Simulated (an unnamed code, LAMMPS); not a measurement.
# Relaxing glassy CaAl2SiO6 (110 atoms), part 3 of 3

Aim: bring glassy CaAl2SiO6 (110 atoms) to a nearby minimum of the energy and see what moves.

unnamed code; Kohn-Sham DFT, PBE, PAW (set soft_2), plane waves.

The cell: 22 Al, 11 Ca, 66 O and 11 Si. The quench rate of 10 K/ps is many orders above laboratory rates. The starting topology of bonds comes from the classical model. Only the Γ point is sampled, in a cell whose shortest periodic width is 11 Å.

So far, density (g/cm³): step 5 (structure statistics after relaxation) 2.81.

## 6. Single point at the relaxed geometry

One more single point at the end of the walk gives the fuller output and checks the residual forces.

The input, input.yaml:

```yaml
crystal:
  lattice:
    - [11.00924, 0.1028, 0.05303]
    - [0.1028, 11.30331, 0.03281]
    - [0.05303, 0.03281, 11.39755]
  atoms:
    - { symbol: Al, position: [0.20342, 0.28974, 0.42111] }
    - { symbol: Al, position: [0.07993, 0.79818, 0.52567] }
    - { symbol: Al, position: [0.96059, 0.87111, 0.7648] }
    - { symbol: Al, position: [0.59511, 0.12937, 0.8703] }
    - { symbol: Al, position: [0.06932, 0.75596, 0.08824] }
    - { symbol: Al, position: [0.78872, 0.24095, 0.02918] }
    - { symbol: Al, position: [0.86937, 0.9439, 0.19069] }
    - { symbol: Al, position: [0.25836, 0.50622, 0.79395] }
    - { symbol: Al, position: [0.15377, 0.02485, 0.07434] }
    - { symbol: Al, position: [0.1061, 0.0184, 0.35089] }
    - { symbol: Al, position: [0.44503, 0.41302, 0.29904] }
    - { symbol: Al, position: [0.45789, 0.97374, 0.48304] }
    - { symbol: Al, position: [0.53643, 0.21802, 0.13447] }
    - { symbol: Al, position: [0.87296, 0.69626, 0.27945] }
    - { symbol: Al, position: [0.98399, 0.19233, 0.21743] }
    - { symbol: Al, position: [0.56957, 0.92939, 0.23593] }
    - { symbol: Al, position: [0.42601, 0.5163, 0.56211] }
    - { symbol: Al, position: [0.90433, 0.10289, 0.54182] }
    - { symbol: Al, position: [0.1893, 0.25609, 0.7227] }
    - { symbol: Al, position: [0.196, 0.02205, 0.58941] }
    - { symbol: Al, position: [0.22544, 0.78823, 0.75801] }
    - { symbol: Al, position: [0.11636, 0.50276, 0.54317] }
    - { symbol: Ca, position: [0.29013, 0.81144, 0.28324] }
    - { symbol: Ca, position: [0.70858, 0.64329, 0.8636] }
    - { symbol: Ca, position: [0.44584, 0.20187, 0.61397] }
    - { symbol: Ca, position: [0.7831, 0.42036, 0.21619] }
    - { symbol: Ca, position: [0.89396, 0.39484, 0.82737] }
    - { symbol: Ca, position: [0.70391, 0.12581, 0.35677] }
    - { symbol: Ca, position: [0.51422, 0.43097, 0.00131] }
    - { symbol: Ca, position: [0.65307, 0.61475, 0.44115] }
    - { symbol: Ca, position: [0.42386, 0.73958, 0.9334] }
    - { symbol: Ca, position: [0.34595, 0.12839, 0.27719] }
    - { symbol: Ca, position: [0.21685, 0.28895, 0.00605] }
    - { symbol: O, position: [0.62139, 0.45936, 0.82623] }
    - { symbol: O, position: [0.81718, 0.20215, 0.17819] }
    - { symbol: O, position: [0.61355, 0.231, 0.75139] }
    - { symbol: O, position: [0.31049, 0.89192, 0.83827] }
    - { symbol: O, position: [0.28234, 0.3464, 0.80771] }
    - { symbol: O, position: [0.46676, 0.89368, 0.35096] }
    - { symbol: O, position: [0.47712, 0.51149, 0.41421] }
    - { symbol: O, position: [0.97065, 0.57324, 0.26899] }
    - { symbol: O, position: [0.30802, 0.04016, 0.48161] }
    - { symbol: O, position: [0.85127, 0.23765, 0.47367] }
    - { symbol: O, position: [0.12335, 0.86381, 0.39303] }
    - { symbol: O, position: [0.72732, 0.78369, 0.02338] }
    - { symbol: O, position: [0.82576, 0.84799, 0.83704] }
    - { symbol: O, position: [0.01202, 0.64828, 0.99705] }
    - { symbol: O, position: [0.54646, 0.10003, 0.47925] }
    - { symbol: O, position: [0.80456, 0.98846, 0.49165] }
    - { symbol: O, position: [0.57858, 0.61409, 0.03054] }
    - { symbol: O, position: [0.4657, 0.8833, 0.60794] }
    - { symbol: O, position: [0.9759, 0.3465, 0.25169] }
    - { symbol: O, position: [0.06888, 0.75297, 0.79666] }
    - { symbol: O, position: [0.96145, 0.04011, 0.27621] }
    - { symbol: O, position: [0.25539, 0.08401, 0.96389] }
    - { symbol: O, position: [0.38873, 0.26246, 0.10244] }
    - { symbol: O, position: [0.85308, 0.97706, 0.04225] }
    - { symbol: O, position: [0.68958, 0.79084, 0.58737] }
    - { symbol: O, position: [0.30559, 0.65837, 0.79144] }
    - { symbol: O, position: [0.09176, 0.64992, 0.52521] }
    - { symbol: O, position: [0.18174, 0.86783, 0.62951] }
    - { symbol: O, position: [0.27008, 0.50164, 0.61589] }
    - { symbol: O, position: [0.14038, 0.43995, 0.39179] }
    - { symbol: O, position: [0.38485, 0.51761, 0.19516] }
    - { symbol: O, position: [0.20759, 0.26736, 0.57228] }
    - { symbol: O, position: [0.98107, 0.4188, 0.57423] }
    - { symbol: O, position: [0.30974, 0.5161, 0.97875] }
    - { symbol: O, position: [0.05095, 0.24227, 0.79861] }
    - { symbol: O, position: [0.80577, 0.39409, 0.0177] }
    - { symbol: O, position: [0.72583, 0.932, 0.25927] }
    - { symbol: O, position: [0.3532, 0.30436, 0.36776] }
    - { symbol: O, position: [0.51215, 0.39537, 0.62579] }
    - { symbol: O, position: [0.62318, 0.2194, 0.00111] }
    - { symbol: O, position: [0.15673, 0.45615, 0.15472] }
    - { symbol: O, position: [0.7619, 0.38479, 0.65026] }
    - { symbol: O, position: [0.56091, 0.75776, 0.79088] }
    - { symbol: O, position: [0.05697, 0.0536, 0.51569] }
    - { symbol: O, position: [0.87255, 0.12967, 0.68628] }
    [... 26 atom lines left out ...]
    - { symbol: Si, position: [0.31659, 0.03601, 0.84379] }
    - { symbol: Si, position: [0.95148, 0.13252, 0.80425] }
    - { symbol: Si, position: [0.0603, 0.45894, 0.2679] }
    - { symbol: Si, position: [0.55003, 0.77393, 0.65154] }
    - { symbol: Si, position: [0.62652, 0.37096, 0.71584] }
    - { symbol: Si, position: [0.84779, 0.37707, 0.52573] }
kpoints:
  mp_grid: { grid: [1, 1, 1] }
hamiltonian:
  xc: pbe
scf:
  occupations: { method: fixed }
output:
  forces: true
  stress: true
  populations: true
  dos:
    method: { smearing: { sigma: 0.08 } }
    de: 0.1
    projected: { site_lists: { Al: [Al], Ca: [Ca], O: [O], Si: [Si] } }
  eigenvalues: true
  write_density: true
  write_potential: true
  volumetric_format: npy
```

The run is started by

```
$ dft run input.yaml --threads 4 --pin off --max-ram 8192MiB --backend cpu --events-out ev --progress --plain --runs-dir out
```

Numbers of over 12 decimals in the logs are rounded to 6 here.

Output:

```text
[...]
Crystal: 110 atoms, lattice volume = 1418.157 Å³
Basis set: ecut = 420 eV, 27745 PW (Γ), exchange–correlation on 150×160×160 points (8 copies of the dense FFT grid, shifted against one another)
Bands: 418, of which v1, the nominal top of the filled ones, is band 308 counted from 1 (307 counted from 0)
Symmetry: 1 space group operations
[...]
k-points: 1
[...]
SCF iter   1: F=—  HF=-76408.189486 eV  |F-HF|=—  |Δ(HF+E_count)|=         —  Δρ=1.84e-3  dr2=5.21e-2  ethr=1.77e-3  ⟨swp⟩=6.0  Hψ=1476  notcnv=0  defer=108
[...]
SCF iter   9: F=-76408.223020 eV  HF=-76408.223020 eV  |F-HF|=2.86e-8  |Δ(HF+E_count)|=   2.88e-8  Δρ=1.37e-6  dr2=3.14e-8  ethr=1.62e-11  ⟨swp⟩=23.0  Hψ=4336  notcnv=0
SCF 1 converged in 9 iterations: F = -76408.223020 eV  dr2 = 3.14e-8
[...]
SCF converged after 9 iterations
Free energy (F): -76408.223020 eV
[...]
Internal energy: -76408.223020 eV  (E = F + TS)
E sigma→0 (E₀):  -76408.223020 eV
Fermi energy:    4.845483 eV
[...]
--- Forces (eV/Å), atoms counted from 1 ---
  atom   1  Al     0.00482389     0.00470698     0.01134962
  atom   2  Al     0.00201118     0.00067086     0.00511870
  atom   3  Al     0.00547326     0.01267890    -0.00938639
  atom   4  Al     0.00154913     0.00017296    -0.00387436
  atom   5  Al    -0.00128146     0.00411651     0.00095845
  atom   6  Al    -0.00828868    -0.01012726     0.00401074
  atom   7  Al    -0.00273111    -0.00727368    -0.00575321
  atom   8  Al     0.00747556     0.00410593     0.00150027
  atom   9  Al    -0.00300725    -0.01042936    -0.01081559
  atom  10  Al     0.00037871    -0.00035933     0.00827057
  atom  11  Al     0.00011139    -0.00661575     0.00812447
  atom  12  Al     0.00021343     0.01444756     0.00432821
  atom  13  Al     0.00141073     0.00608531     0.01189308
  atom  14  Al     0.00242212     0.00653196     0.00123547
[...]
atom 109  Si     0.00158338     0.01929670     0.00100921
  atom 110  Si    -0.01220192     0.00790884     0.01412839
  max |Σ_I F_I| component: 5.65e-5 eV/Å
--- Stress (GPa, compression-positive) ---
        0.020242       0.005505      -0.000881
        0.005494       0.009030      -0.000280
       -0.000875      -0.000290       0.003092
  P = ⅓ Tr σ = 0.0108 GPa (0.108 kbar)
--- Band table (eV) ---
[...]
--- Löwdin populations: 110 sites ---
  site symbol       q [e]
     0     Al      1.7251
     1     Al      1.6743
     2     Al      1.6257
[...]
109     Si      2.3414
  spilling = 0.011881 (of n_electrons = 616.000000)
```

It took 12 s on 4 threads of Intel Xeon 6975P-C (Granite Rapids), shared host; peak memory 2 GiB; 44 s of CPU time.

Numbers from this run:

```yaml
free_energy: -76408.2230 eV
free_energy_per_atom: -694.6202 eV/atom
scf_cycles: 9
pressure: 0.01079 GPa
r_m_s_force_component: 0.00668 eV/Å
longest_force: 0.03012 eV/Å
fermi_energy: 4.845 eV
spacing_of_highest_filled_and_lowest_empty_level: 3.507 eV
spilling_of_the_projection: 0.01188
```

Löwdin charges by element and coordination (they lack the spilled electrons, 0.067 e an atom on average):

| element | coordination | atoms | mean charge (e) | spread | least | most |
| --- | --- | --- | --- | --- | --- | --- |
| Al | all | 22 | 1.28 | 0.0576 | 1.14 | 1.37 |
| Al | 4 | 19 | 1.29 | 0.0597 | 1.14 | 1.37 |
| Al | 5 | 3 | 1.24 | 0.0141 | 1.23 | 1.26 |
| Ca | all | 11 | 1.81 | 0.0192 | 1.78 | 1.84 |
| Ca | 4 | 1 | 1.82 | 0 | 1.82 | 1.82 |
| Ca | 6 | 7 | 1.81 | 0.0184 | 1.78 | 1.84 |
| Ca | 7 | 3 | 1.80 | 0.0218 | 1.79 | 1.84 |
| O | all | 66 | -0.896 | 0.0738 | -1.10 | -0.795 |
| O | 2 | 9 | -0.844 | 0.0279 | -0.893 | -0.811 |
| O | 3 | 45 | -0.895 | 0.0732 | -1.10 | -0.795 |
| O | 4 | 11 | -0.943 | 0.0754 | -1.08 | -0.808 |
| O | 5 | 1 | -0.906 | 0 | -0.906 | -0.906 |
| Si | all | 11 | 1.67 | 0.0368 | 1.62 | 1.72 |

Density of states as counts of states in windows of 1 eV (from the Fermi level), total and the larger projections:

| from (eV) | to (eV) | total | O p |
| --- | --- | --- | --- |
| -10 | -9 | 0.0 | 0.0 |
| -9 | -8 | 8.0 | 5.3 |
| -8 | -7 | 10.1 | 7.0 |
| -7 | -6 | 23.0 | 17.2 |
| -6 | -5 | 38.5 | 29.7 |
| -5 | -4 | 46.9 | 37.6 |
| -4 | -3 | 65.1 | 56.0 |
| -3 | -2 | 80.4 | 73.8 |
| -2 | -1 | 86.5 | 81.7 |
| -1 | 0 | 36.8 | 35.1 |
| 0 | 1 | 0.7 | 0.6 |
| 1 | 3 | 0.0 | 0.0 |
| 3 | 4 | 2.0 | 0.0 |
| 4 | 5 | 2.6 | 0.3 |

The curve was stored every 0.100 eV, coarse against its broadening of 0.08 eV, so these counts are rough.

With fixed occupations the program's Fermi level is the highest filled level; weight inside the gap is the broadening of levels at its edges.

Between -26 and -10 eV lie 198 more states.

The levels nearest the highest filled one (over half full), pooled over k-points and spins:

```
level less the highest filled one (eV)  occupation
                                -0.457           2
                                -0.446           2
                                -0.304           2
                                -0.290           2
                                -0.247           2
                                     0           2
                                  3.51           0
                                  4.85           0
                                  5.05           0
                                  5.15           0
                                  5.21           0
                                  5.32           0
```

Valence density in the ab plane at fractional z = 0.268, with atoms of Al and Ca and O and Si within 0.2 Å of it. It is the smooth field of the valence electrons, not physical close to the nuclei.

Ten steps, logarithmic in the rise over the least value, from '0' (0.0 e/Å³) to '9' (6.3 e/Å³), each cell a mean:
```
4322457753111223222357886423455
1111234442112344311358997422222
1011122455422344321246875322221
2111113689852233321123433212333
2100014799862111211111111123444
2100002578741000110011121123444
1000001234310000000124443211232
2100001110000000000246775311233
5310000000000000000246775323466
8531000001122100000124543224699
8632100001344321000011221113699
6533221012345431100000122212467
4223331101344422111001356531234
5423321101122212333212478742345
7643211001122123566532467643578
9632100001222224678642234323689
7521100011232223566531111112478
4322221111222111233321112222244
2234442112332111111111123332222
2345553236886311221112223332221
3334442258998533443223332222334
5322222247997434664323321113577
8532345444554234554322221124799
7532467753211123443234443224799
```
Columns run along a (11.0 Å), rows up along b (11.3 Å). Atoms in or near the plane, at fractional coordinates: Al at (0.87, 0.70), Ca at (0.29, 0.81), Ca at (0.35, 0.13), O at (0.97, 0.57), O at (0.98, 0.35), O at (0.96, 0.04), O at (0.73, 0.93), Si at (0.06, 0.46).

Electrostatic potential energy in the ab plane at fractional z = 0.268, with atoms of Al and Ca and O and Si within 0.2 Å of it. With pseudopotentials it is smooth inside the atoms' cores, unlike the true potential.

Ten even steps from '_' (-39 eV) to '@' (10 eV), each cell a mean:
```
@@@@%%%%%%%%++++%%@@@@@@@@@@@@##**++++**%%++::--##%%########%%
@@@@@@@@@@@@@@%%@@@@@@@@@@@@%%##++****++##::____++%%##**##%%@@
@@@@@@@@@@@@%%##**++**%%@@@@@@%%**++++**%%**====%%@@%%%%%%@@@@
@@@@@@@@@@@@##--____..**%%@@@@@@%%####%%@@@@@@@@@@@@@@@@@@@@@@
@@@@@@@@@@%%##::______==%%@@@@@@@@@@@@@@@@@@@@@@@@@@%%%%%%@@@@
@@@@@@@@@@@@%%++::..--**%%@@@@@@@@@@@@@@@@@@@@@@%%##******%%@@
@@@@@@@@@@@@@@%%######%%@@@@@@@@@@@@@@@@@@@@@@%%##++**##****%%
@@@@@@@@@@@@@@@@@@@@@@@@@@@@@@@@@@@@@@@@@@**==++##++**##****%%
%%@@@@@@@@@@@@@@@@@@@@@@@@@@@@@@@@@@@@@@@@**--++%%##++++******
--%%@@@@@@@@@@@@@@@@@@@@@@@@@@@@@@@@@@@@@@@@%%%%@@%%%%%%**..__
..**##%%@@@@@@@@@@@@@@@@@@@@@@@@@@@@@@@@@@@@@@@@@@@@@@@@**..__
==::..==##@@@@@@@@@@@@@@%%%%%%@@@@@@@@@@@@@@%%%%%%%%@@@@@@##++
..______++%%@@@@@@@@@@%%##******%%@@@@@@@@%%##**++**##%%@@@@##
::____..**%%@@@@@@@@@@##++****++##@@@@@@@@%%**--..--**%%@@%%##
--++++**%%@@@@@@@@@@@@##++****++######@@@@%%##==--==##%%%%++::
..##%%@@@@@@@@@@@@@@@@@@##****####----**@@@@%%######%%@@##::__
++%%@@@@@@@@@@@@@@@@@@@@@@@@@@@@@@##**%%@@@@@@@@@@@@@@@@@@++--
##%%@@@@@@@@@@@@@@@@@@@@@@@@@@@@@@@@@@@@@@@@@@@@@@@@@@@@@@%%##
++##%%@@@@@@@@@@@@%%####%%%%@@@@@@@@@@@@@@@@@@@@@@@@@@@@##**++
++**%%%%%%@@@@@@##==....==##%%@@@@@@@@@@%%%%%%%%@@@@@@@@##++++
**##%%@@@@@@@@%%**..____..**%%@@@@@@@@@@%%####%%@@@@@@@@%%##**
##%%%%%%@@@@@@@@##::____::**%%@@####@@@@%%####%%@@@@@@@@%%++++
--%%%%##%%%%@@@@%%##++++##%%@@@@%%%%@@@@@@%%%%@@@@@@@@@@==____
==%%########++++%%@@%%%%@@@@@@@@%%####%%@@@@@@@@@@@@%%%%++....
```
Columns run along a (11.0 Å; values clipped at the 3rd and 97th percentile), rows up along b (11.3 Å). Atoms in or near the plane, at fractional coordinates: Al at (0.87, 0.70), Ca at (0.29, 0.81), Ca at (0.35, 0.13), O at (0.97, 0.57), O at (0.98, 0.35), O at (0.96, 0.04), O at (0.73, 0.93), Si at (0.06, 0.46).

Mean Löwdin charges: Al +1.28, Ca +1.81, O -0.90, Si +1.67 e (they miss 1.2 % of the electrons, so they add up to more than the cell's charge).

A closer look about O79, which has 4 bonded neighbours where the commonest count for O is 3: 13 atoms, nearest first, numbered in the order of the input, with positions taken from that point.

```
 atom      x      y      z  distance (Å)  bonds  Löwdin charge (e)
  O79   0.00   0.00   0.00          0.00      4              -0.81
Si105   0.78  -0.67   1.38          1.72      4               1.71
 Al20  -0.56  -0.85  -1.53          1.84      4               1.33
 Al19  -0.60   1.80   0.00          1.90      4               1.25
  O97   2.24  -0.02   1.16          2.52      3              -0.86
  O65  -0.41   1.92  -1.72          2.61      3              -0.88
  O37   0.70  -2.30   1.31          2.74      3              -0.87
  O55   0.12  -0.13   2.74          2.75      3              -0.87
 Ca25   2.21   1.21  -1.23          2.81      7               1.84
  O68  -2.12   1.63   0.85          2.81      3              -0.89
  O82  -2.47  -1.06   0.98          2.86      2              -0.81
  O61  -0.73  -2.59  -1.08          2.90      3              -0.85
  O42   0.67  -0.64  -2.75          2.90      4              -0.92
```

The column of bonds counts only the pairs O-Al within 2.48 Å, O-Ca within 2.98 Å, O-Si within 2.12 Å; other neighbours, such as metal atoms beside each other in a compound, aren't counted, and periodic images can show an atom twice.

## 7. Outcome

* energy change in the relaxation: -77.56 meV/atom
* r.m.s. displacement: 0.207 Å
* largest displacement: 0.558 Å
* free energy per atom: -694.6202 eV/atom
* pressure: 0.01079 GPa
* r.m.s. force component: 0.00668 eV/Å
* gap (highest filled to lowest empty level): 3.507 eV
* wall time of the 3 DFT runs: 3.2 min

In words: Relaxation lowers the energy by 77.6 meV/atom and moves atoms by 0.21 Å r.m.s.; the r.m.s. force component goes from 1.0 to 0.0067 eV/Å, the pressure goes from 9.1 to 0.011 GPa, and the gap from 3.23 to 3.51 eV. Displacements are taken in the final cell, so they leave out its strain. By the final cutoffs 5 of 204 bonded pairs parted and 3 joined. The cell grew by 5.0 % in volume. From the first step to the last the energy fell by 8.531 eV, across changes of basis, and the largest move was 0.56 Å (O97). The O-Si bonds change most in mean length: from 1.608 Å (spread 0.052) to 1.644 Å (spread 0.032). Counting bonds as in the table, 86 % of Al atoms have 4, 64 % of Ca atoms have 6, 68 % of O atoms have 3 and all Si atoms have 4 bonded neighbours. 71 % of the oxygens bridge two formers (Si and Al) and 12 % are non-bridging; 17 % join three. The highest filled and lowest empty levels differ by 3.51 eV (at Γ alone); a semilocal functional tends to put such gaps too low. In a disordered cell it changes from sample to sample, and tail or defect levels can set it.

**Limits.** The network of bonds at the start is that of the classical potential that made the cell; in DFT 5 of its 204 bonded pairs passed out of the cutoffs and 3 came within them.

Calculation beside experiment:

| quantity | measured | this cell | difference | method of the measurement |
| --- | --- | --- | --- | --- |
| nearest Si–O distance | 1.6 Å | 1.64 Å | +2.7 % | high-energy XRD, Gaussian fit to PDF |
| nearest Al–O distance | 1.75 Å | 1.78 Å | +1.7 % | high-energy XRD, Gaussian fit to PDF |
| number of O about Al | 3.95 | 4.14 | +4.7 % | high-energy XRD, Gaussian fit to PDF |
| nearest Ca–O distance | 2.34 Å | 2.33 Å | -0.4 % | high-energy XRD, Gaussian fit to PDF |
| number of O about Ca | 5.3 | 6.09 | +14.9 % | high-energy XRD, Gaussian fit to PDF |

The cell differs from the measured distances by up to 2.7 % and neighbour counts by up to 14.9 %. Distances of this cell are positions of the first main peak of g(r), or bond means where the peak is narrow; means over all bonds within a cutoff lie farther out for broad shells. The network comes from the model that made the cell; in DFT 5 of its 204 bonded pairs passed out of the cutoffs and 3 came within them. Our coordination numbers hang on a cutoff, and experiments count neighbours in their own ways.

[Logs are printed without paths, hosts, clocks, repeated set-up lines and the standing remarks that a program may print on its own settings, such as how far it seeks lower states.]

[Hosts, paths, dates, database ids (printed as entryN), source tags and the programs' standing remarks are cut or masked in the printed files.]
